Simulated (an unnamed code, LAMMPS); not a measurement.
# Molecular dynamics of glassy 79SiO2-9CaO-9Li2O-2NiO (mol %) (124 atoms), part 2 of 3

Wanted: a short trajectory of glassy 79SiO2-9CaO-9Li2O-2NiO (mol %) (124 atoms) with its pair distributions.

unnamed code; Kohn-Sham DFT, PBE, PAW (set soft_2), plane waves.

The cell: 34 Si, 4 Ca, 8 Li, 1 Ni and 77 O. The quench rate of 10 K/ps is many orders above laboratory rates. The network of bonds at the start is that of the classical potential that made the cell. Without a Hubbard term or exact exchange, open shells on Ni are likely too delocalised. Only the Γ point is sampled, in a cell whose shortest periodic width is 12 Å.

So far. Step 3 (Dynamics started at 300 K): Over the second half of 67 fs the temperature averages 496 K with swings of 29 K r.m.s. The conserved energy stays within 0.23 meV/atom, peak to peak. From first frame to last Li has the largest mean square displacement, 0.41 Å² at the end; the farthest move is 1.14 Å. The mean temperature of 496 K lies well off the 300 K of the input, so the thermostat hasn't yet brought the run to equilibrium.

### Step 4. Distances and neighbours late in the run

The g(r) is a mean over the second half; what follows it is taken at the last frame.

Density 2.53 g/cm³, 13.01 Å³ an atom.

Mean of 18 frames. Pair distribution functions g(r), in bins of 0.2 Å:

```csv
r (Å),total,O-O,O-Si,O-Li,O-Ca,O-Ni,Si-Si
1.40,0.01,0.00,0.03,0.00,0.00,0.00,0.00
1.60,3.69,0.00,10.81,0.06,0.00,0.00,0.00
1.80,0.74,0.00,1.57,2.21,0.00,2.46,0.00
2.00,0.39,0.00,0.03,3.49,0.87,6.21,0.00
2.20,0.25,0.00,0.00,1.73,2.75,0.09,0.00
2.40,0.24,0.30,0.00,0.36,1.56,1.40,0.00
2.60,1.60,3.77,0.01,0.49,0.97,0.00,0.00
2.80,1.10,2.38,0.02,0.51,0.63,0.00,0.15
3.00,0.67,0.58,0.09,0.43,0.93,0.00,3.09
3.20,0.88,0.82,0.29,0.81,1.03,0.53,3.30
3.40,0.91,0.79,0.85,0.93,1.08,0.96,0.33
3.60,0.99,0.81,1.32,1.26,0.15,0.64,0.10
3.80,1.13,0.87,1.68,1.04,0.92,1.75,0.19
4.00,1.08,0.67,1.84,1.02,0.75,2.16,0.47
4.20,1.27,0.57,2.12,1.83,1.31,1.28,0.93
4.40,1.08,0.81,1.21,1.52,1.56,0.10,1.37
4.60,0.98,1.01,0.81,1.14,1.33,1.70,1.41
4.80,1.00,1.29,0.66,0.71,1.51,1.02,1.31
5.00,1.06,1.48,0.59,0.57,0.97,0.76,1.55
5.20,1.06,1.46,0.72,0.89,0.78,0.28,1.13
5.40,0.95,1.17,0.64,0.84,1.06,0.73,1.21
5.60,0.90,0.98,0.78,0.88,0.85,1.85,0.95
5.80,0.91,0.76,1.00,0.87,0.83,0.97,1.08
```

Bonds by pair of elements; cutoffs follow the first minimum of g(r), held within bounds set by covalent radii, and pairs that aren't listed don't count as bonded:

```csv
pair A-B,cutoff (Å),bonds,mean length (Å),spread (Å),shortest (Å),B about A,A about B
O-Si,2.16,137,1.64,0.057,1.49,1.78,4.03
O-Li,2.43,30,2.03,0.176,1.69,0.39,3.75
O-Ca,2.88,18,2.39,0.2,2.09,0.234,4.5
O-Ni,2.23,4,1.96,0.092,1.84,0.052,4
```

How many atoms have how many bonded neighbours:

```csv
element,mean,2,3,4,5,6
Ca,4.5,0,1,1,1,1
Li,3.75,0,3,4,1,0
Ni,4,0,0,1,0,0
O,2.46,45,29,3,0,0
Si,4.03,0,0,33,1,0
```

Bond angles, per cent of each kind in bins of 5°:

```csv
angle (°),O-Si-O,Si-O-Si,Li-O-Si,O-Li-O,O-Ca-O
55–60,0.0,0.0,0.0,0.0,2.9
60–65,0.0,0.0,0.0,0.0,0.0
65–70,0.0,0.0,0.0,4.7,2.9
70–75,0.0,0.0,0.0,4.7,2.9
75–80,0.0,0.0,4.5,7.0,14.7
80–85,0.0,0.0,0.0,2.3,8.8
85–90,1.4,0.0,9.1,4.7,5.9
90–95,2.4,0.0,9.1,4.7,11.8
95–100,6.2,0.0,13.6,4.7,2.9
100–105,16.8,0.0,9.1,0.0,5.9
105–110,26.0,0.0,4.5,20.9,8.8
110–115,26.9,0.0,13.6,4.7,2.9
115–120,15.9,1.7,2.3,9.3,2.9
120–125,2.9,5.0,9.1,9.3,2.9
125–130,0.5,6.7,6.8,7.0,2.9
130–135,0.0,10.0,4.5,4.7,2.9
135–140,0.0,18.3,6.8,2.3,0.0
140–145,0.0,11.7,2.3,0.0,0.0
145–150,0.0,16.7,2.3,2.3,0.0
150–155,0.5,11.7,0.0,4.7,8.8
155–160,0.0,8.3,2.3,2.3,0.0
160–165,0.0,5.0,0.0,0.0,2.9
165–170,0.5,3.3,0.0,0.0,5.9
170–175,0.0,0.0,0.0,0.0,0.0
175–180,0.0,1.7,0.0,0.0,0.0
```

Bond angles (no mean is given where the spread exceeds 20°):

```csv
angle,count,mean (°),spread (°)
O-Si-O,208,109,8.6
Si-O-Si,60,144,12.4
Li-O-Si,44,111,19.2
O-Li-O,43,-,-
O-Ca-O,34,-,-
```

Oxygen atoms by the number of network formers (Si, P, Ge, B, Al, As, Ga) bound to them:

```csv
network formers bound to O,O atoms,per cent
0,0,0
1,17,22.1
2,60,77.9
```

Network units: each former by its oxygen neighbours and how many of them bridge to another former:

```csv
former,O neighbours,bridging O,atoms
Si,4,1,1
Si,4,2,2
Si,4,3,10
Si,4,4,20
Si,5,5,1
```

Bond length by coordination (bonds to H left out):

```csv
element,coordination,atoms,mean bond length (Å)
Ca,3,1,2.32
Ca,4,1,2.30
Ca,5,1,2.39
Ca,6,1,2.47
Li,3,3,2.03
Li,4,4,2.03
Li,5,1,2.05
O,2,45,1.65
O,3,29,1.89
O,4,3,1.95
Si,4,33,1.63
Si,5,1,1.76
```

Rings of the network by King's shortest-path rule, up to 12 atoms, one path for each pair of neighbours; H, halogens, alkali and alkaline-earth atoms are left out, and the last column divides by all other atoms, bonded or not:

```csv
ring size (atoms),rings,per network atom
8,4,0.036
10,16,0.143
12,8,0.071
```

With the cutoffs above, 50 % of Li atoms have 4, all Ni atoms have 4 and 58 % of O atoms have 2 bonded neighbours. The O-Si-O angle averages 109° with a spread of 9°. Counting bonds to Si alone, not to Ni, 78 % of the oxygens join two of these atoms and 22 % one. The commonest Si unit has 4 oxygens, 4 of them shared with other formers (20 of 34 atoms). Rings of 10 atoms are the most common (57 % of those counted); sizes run from 8 to 12, where the search stops.

### Step 5. Single point at the last frame

The last frame is solved again with fuller output, to read the electronic structure of a thermally displaced geometry.

Contents of input.yaml:

```yaml
crystal:
  lattice:
    - [11.72958, 0.0, 0.0]
    - [0.0, 11.72958, 0.0]
    - [0.0, 0.0, 11.72958]
  atoms:
    - { symbol: Si, position: [0.49681, 0.15191, 0.05321] }
    - { symbol: Si, position: [0.41212, 0.3904, 0.97195] }
    - { symbol: Si, position: [0.07793, 0.14111, 0.80441] }
    - { symbol: Si, position: [0.55096, 0.16842, 0.30877] }
    - { symbol: Si, position: [0.96603, 0.81126, 0.93495] }
    - { symbol: Si, position: [0.65128, 0.9459, 0.67586] }
    - { symbol: Si, position: [0.78124, 0.41045, 0.05123] }
    - { symbol: Si, position: [0.479, 0.13625, 0.70672] }
    - { symbol: Si, position: [0.18392, 0.67258, 0.50707] }
    - { symbol: Si, position: [0.40717, 0.53756, 0.19225] }
    - { symbol: Si, position: [0.15394, 0.45122, 0.21712] }
    - { symbol: Si, position: [0.31758, 0.74705, 0.89168] }
    - { symbol: Si, position: [0.11991, 0.85412, 0.33812] }
    - { symbol: Si, position: [0.90267, 0.16266, 0.45115] }
    - { symbol: Si, position: [0.26274, 0.50823, 0.80081] }
    - { symbol: Si, position: [0.75649, 0.01665, 0.29279] }
    - { symbol: Si, position: [0.37638, 0.49596, 0.57055] }
    - { symbol: Si, position: [0.79058, 0.54726, 0.4476] }
    - { symbol: Si, position: [0.04937, 0.39101, 0.70158] }
    - { symbol: Si, position: [0.62864, 0.32592, 0.82983] }
    - { symbol: Si, position: [0.04479, 0.46754, 0.45325] }
    - { symbol: Si, position: [0.01171, 0.76671, 0.67314] }
    - { symbol: Si, position: [0.27304, 0.86822, 0.12936] }
    - { symbol: Si, position: [0.62217, 0.52521, 0.64096] }
    - { symbol: Si, position: [0.8672, 0.76546, 0.3017] }
    - { symbol: Si, position: [0.27603, 0.97059, 0.72806] }
    - { symbol: Si, position: [0.0971, 0.0346, 0.03102] }
    - { symbol: Si, position: [0.36455, 0.24118, 0.50089] }
    - { symbol: Si, position: [0.9602, 0.61015, 0.10388] }
    - { symbol: Si, position: [0.74806, 0.16167, 0.06354] }
    - { symbol: Si, position: [0.62396, 0.41693, 0.26931] }
    - { symbol: Si, position: [0.80557, 0.11418, 0.82702] }
    [... 86 atom lines left out ...]
    - { symbol: O, position: [0.05225, 0.11139, 0.12826] }
    - { symbol: O, position: [0.11608, 0.41434, 0.35544] }
    - { symbol: O, position: [0.78093, 0.07127, 0.96317] }
    - { symbol: O, position: [0.30894, 0.78713, 0.02417] }
    - { symbol: O, position: [0.88676, 0.68981, 0.19294] }
    - { symbol: O, position: [0.85139, 0.04515, 0.39146] }
magnetization:
  spin_polarized: true
kpoints:
  mp_grid: { grid: [1, 1, 1] }
hamiltonian:
  xc: pbe
scf:
  occupations: { method: fermi_dirac, width: 0.025 }
output:
  forces: true
  stress: true
  populations: true
  dos:
    method: { smearing: { sigma: 0.1 } }
    de: 0.1
    projected: { site_lists: { Ca: [Ca], Li: [Li], Ni: [Ni], O: [O], Si: [Si] } }
  eigenvalues: true
  write_density: true
  write_potential: true
  volumetric_format: npy
```

The run is started by

```console
$ dft run input.yaml --threads 8 --pin off --max-ram 15872MiB --backend cpu --events-out ev --progress --plain --runs-dir out
```

Numbers of over 12 decimals in the logs are rounded to 6 here.

The program printed:

```text
[...]
Crystal: 124 atoms, lattice volume = 1613.791 Å³
Basis set: ecut = 420 eV, 31463 PW (Γ), exchange–correlation on 160×160×160 points (8 copies of the dense FFT grid, shifted against one another)
Bands: 465, of which v1, the nominal top of the filled ones, is band 340 counted from 1 (339 counted from 0)
Symmetry: 1 space group operations
[...]
k-points: 1
[...]
Starting moments: Σ|m| = 2 μB on 1 of 124 sites
[...]
SCF iter   1: F=—  HF=-80294.979376 eV  |F-HF|=—  |Δ(HF+E_count)|=         —  Δρ=8.45e-2 (↑8.45e-2 ↓5.83e-2)  dr2=3.79e2  dr2_m=7.54e0  M=0.000 μB ∫|m|=0.138 μB  β_m=0.30  ethr=3.10e-3  ⟨swp⟩=8.0  Hψ=4642  notcnv=0  defer=196
[...]
SCF iter   2: F=—  HF=-80211.421629 eV  |F-HF|=—  |Δ(HF+E_count)|=    8.36e1  Δρ=3.22e-2 (↑3.22e-2 ↓3.02e-2)  dr2=8.24e1  dr2_m=4.32e-1  M=-1.904 μB ∫|m|=1.975 μB  β_m=1.00  ethr=3.10e-3  ⟨swp⟩=4.0  Hψ=1858  notcnv=0  defer=222
spin-set hold released at iteration 2 (site moments show no strong build): the magnetisation degrees of freedom join the quasi-Newton model from the next iteration; the mixer history was kept
SCF iter   3: F=—  HF=-80192.129193 eV  |F-HF|=—  |Δ(HF+E_count)|=    1.93e1  Δρ=2.65e-2 (↑2.65e-2 ↓1.71e-2)  dr2=3.92e1  dr2_m=1.14e0  M=-1.314 μB ∫|m|=1.467 μB  β_m=0.30  ethr=3.10e-3  ⟨swp⟩=3.5  Hψ=2136  notcnv=0  defer=238
[...]
SCF iter  16: F=-80185.656427 eV  HF=-80185.656427 eV  |F-HF|=3.39e-8  |Δ(HF+E_count)|=   1.65e-7  Δρ=1.91e-6 (↑1.91e-6 ↓1.18e-6)  dr2=8.52e-8  dr2_m=7.23e-9  M=-2.000 μB ∫|m|=2.114 μB  ethr=1.47e-11  ⟨swp⟩=20.0  Hψ=9616  notcnv=0
SCF 1 converged in 16 iterations: F = -80185.656427 eV  dr2 = 8.52e-8
[...]
SCF converged after 16 iterations
Magnetization: -2.0000 μB (339.0000 up, 341.0000 down)
Absolute magnetization: 2.1138 μB (∫|ρ↑−ρ↓|, with the PAW one-centre terms)
[...]
Per-site moments (μB) at R_I (Å): [(9.130396025103536e-7, 0.642863), (2.442732601264117e-7, 0.631600), (-0.000122749, 0.667303), (5.327858575081918e-6, 0.668300), (4.2360706233027636e-7, 0.643524), [...]
Free energy (F): -80185.656427 eV
[...]
Internal energy: -80185.656427 eV  (E = F + TS)
E sigma→0 (E₀):  -80185.656427 eV
Fermi energy:    5.345342 eV
[...]
--- Forces (eV/Å), atoms counted from 1 ---
  atom   1  Si    -2.33853259     0.38103881     2.43061072
  atom   2  Si    -2.04844591    -3.73312774    -2.15674844
  atom   3  Si     0.39762060     1.10735839    -1.07927029
  atom   4  Si    -2.64176241    -0.48093529     0.06968511
  atom   5  Si     1.07459150    -0.37502569    -2.21486081
  atom   6  Si     0.81634899    -2.46986130     1.66635907
  atom   7  Si    -0.64650425    -0.05364421    -1.66688451
  atom   8  Si    -0.02126124    -1.49657980     2.33894154
  atom   9  Si     1.45198562     1.67605062     0.61788022
  atom  10  Si    -2.82564597    -1.00933088     0.08602947
  atom  11  Si    -0.74998502     0.61367145     2.39070127
  atom  12  Si     1.24546593     1.68191475     0.19747701
  atom  13  Si     1.89877166    -0.26483290     0.61689747
  atom  14  Si     1.76269505     1.92497138     0.58703689
[...]
atom 123  O      0.14604867    -0.61470381    -1.45849518
  atom 124  O     -0.81077372    -0.35680810    -0.44306706
  max |Σ_I F_I| component: 3.67e-5 eV/Å
--- Stress (GPa, compression-positive) ---
        2.652972       0.551640      -0.272717
        0.551653       0.880838       1.425799
       -0.272737       1.425780       3.686201
  P = ⅓ Tr σ = 2.4067 GPa (24.067 kbar)
--- Band table (eV) ---
[...]
--- Löwdin populations: 124 sites ---
  site symbol       q [e]    m [muB]
     0     Si      2.3116     0.0000
     1     Si      2.2609    -0.0000
     2     Si      2.2531     0.0003
[...]
123      O      6.8402    -0.0008
  spilling = 0.013066 (of n_electrons = 680.000000)
```

Run time: 42 s. Hardware: 8 threads of Arm Neoverse V2, shared host; peak memory 4.1 GiB; 5.4 min of CPU time.

The program notes that the stability of the SCF solution was not settled.

The run gave:

* free energy: -80185.6564 eV
* free energy per atom: -646.6585 eV/atom
* SCF cycles: 16
* pressure: 2.407 GPa
* r.m.s. force component: 1.105 eV/Å
* longest force: 6.822 eV/Å
* Fermi energy: 5.345 eV
* gap (highest filled to lowest empty level): 0.9227 eV
* total moment: -2 μB
* absolute moment: 2.114 μB
* spilling of the projection: 0.01307

Neighbours are counted within 2.16 Å (O-Si), 2.43 Å (O-Li), 2.88 Å (O-Ca), 2.23 Å (O-Ni), the cutoffs taken from the dynamics.

Length of the force by element and coordination:

```csv
element,coordination,atoms,mean length of the force (eV/Å),spread,least,most
Ca,all,4,0.860,0.174,0.667,1.08
Ca,3,1,0.971,0,0.971,0.971
Ca,4,1,0.715,0,0.715,0.715
Ca,5,1,1.08,0,1.08,1.08
Ca,6,1,0.667,0,0.667,0.667
Li,all,8,0.617,0.264,0.213,1.10
Li,3,3,0.675,0.201,0.462,0.944
Li,4,4,0.574,0.324,0.213,1.10
Li,5,1,0.614,0,0.614,0.614
Ni,all,1,0.645,0,0.645,0.645
O,all,77,1.42,0.787,0.251,4.61
O,2,45,1.44,0.883,0.279,4.61
O,3,29,1.35,0.593,0.251,3.28
O,4,3,1.91,0.732,1.11,2.88
Si,all,34,2.45,1.09,0.309,6.82
Si,4,33,2.47,1.09,0.309,6.82
Si,5,1,1.59,0,1.59,1.59
```

Löwdin charges by element and coordination (they lack the spilled electrons, 0.072 e an atom on average):

```csv
element,coordination,atoms,mean charge (e),spread,least,most
Ca,all,4,1.79,0.0132,1.78,1.81
Ca,3,1,1.81,0,1.81,1.81
Ca,4,1,1.80,0,1.80,1.80
Ca,5,1,1.78,0,1.78,1.78
Ca,6,1,1.78,0,1.78,1.78
Li,all,8,0.797,0.0115,0.782,0.816
Li,3,3,0.799,0.0138,0.782,0.816
Li,4,4,0.798,0.0098,0.787,0.812
Li,5,1,0.788,0,0.788,0.788
Ni,all,1,1.19,0,1.19,1.19
O,all,77,-0.839,0.0807,-1.06,-0.765
O,2,45,-0.806,0.0537,-0.995,-0.765
O,3,29,-0.875,0.0883,-1.06,-0.782
O,4,3,-0.977,0.0294,-1.01,-0.940
Si,all,34,1.73,0.0579,1.56,1.81
Si,4,33,1.73,0.0579,1.56,1.81
Si,5,1,1.67,0,1.67,1.67
```

Magnetic moments by element and coordination:

```csv
element,coordination,atoms,mean moment (μB),spread,least,most
Ca,all,4,1.0e-4,3.0e-4,-1.0e-4,6.0e-4
Ca,3,1,0,0,0,0
Ca,4,1,-1.0e-4,0,-1.0e-4,-1.0e-4
Ca,5,1,0,0,0,0
Ca,6,1,6.0e-4,0,6.0e-4,6.0e-4
Li,all,8,-1.0e-4,3.0e-4,-0.001,1.0e-4
Li,3,3,0,0,-1.0e-4,0
Li,4,4,-3.0e-4,5.0e-4,-0.001,0
Li,5,1,1.0e-4,0,1.0e-4,1.0e-4
Ni,all,1,-1.47,0,-1.47,-1.47
O,all,77,-0.0035,0.0127,-0.0684,1.0e-4
O,2,45,-9.0e-4,0.0039,-0.0251,1.0e-4
O,3,29,-0.0033,0.0117,-0.0584,0
O,4,3,-0.0447,0.0282,-0.0684,-0.005
Si,all,34,-2.0e-4,5.0e-4,-0.0026,0
Si,4,33,-2.0e-4,5.0e-4,-0.0026,0
Si,5,1,0,0,0,0
```

States in the cell by windows of 1 eV, zero at the Fermi level; the larger projections on atomic orbitals stand beside the total:

```csv
from (eV),to (eV),total up,total down,O p,Si p,O s
-18,-17,6.5,6.6,0.3,1.5,10.0
-17,-16,0.7,0.7,0.0,0.2,1.1
-16,-13,0.0,0.0,0.0,0.0,0.0
-13,-12,1.9,1.9,2.5,0.2,0.1
-12,-11,7.2,7.2,9.6,0.7,0.6
-11,-10,8.8,8.8,12.1,1.6,0.8
-10,-9,10.8,10.8,15.7,3.0,0.7
-9,-8,18.8,18.8,28.6,7.1,0.5
-8,-7,12.2,12.4,19.1,4.3,0.5
-7,-6,24.3,24.5,39.9,4.7,2.1
-6,-5,39.2,39.2,68.6,4.5,2.3
-5,-4,40.9,41.7,75.2,2.9,1.4
-4,-3,38.2,37.7,70.9,1.5,0.7
-3,-2,21.1,20.7,39.0,1.0,0.3
-2,-1,8.4,11.2,15.5,0.3,0.1
-1,0,2.2,1.0,1.0,0.0,0.0
0,1,1.0,0.0,0.1,0.0,0.0
1,2,1.0,0.0,0.2,0.0,0.0
2,3,1.0,1.0,0.1,0.1,0.5
3,4,5.9,6.0,1.3,2.5,2.0
4,5,14.7,14.7,2.4,6.7,2.9
```

Between -26 and -18 eV lie 164 more states.

The stored curve holds about 648 of the 680 electrons; the rest, give or take the few that broadening carries across the Fermi level, lie in deeper levels below its range.

The levels nearest the highest filled one (over half full), pooled over k-points and spins:

```csv
level less the highest filled one (eV),occupation
-0.826,1
-0.670,1
-0.599,1
-0.303,1
-0.176,1
0,1
0.923,0
1.67,0
2.68,0
2.69,0
3.84,0
3.85,0
```

[end of part 2 of 3]

[Logs are printed without paths, hosts, clocks, repeated set-up lines and the standing remarks that a program may print on its own settings, such as how far it seeks lower states.]

[Hosts, paths, dates, database ids (printed as entryN), source tags and the programs' standing remarks are cut or masked in the printed files.]
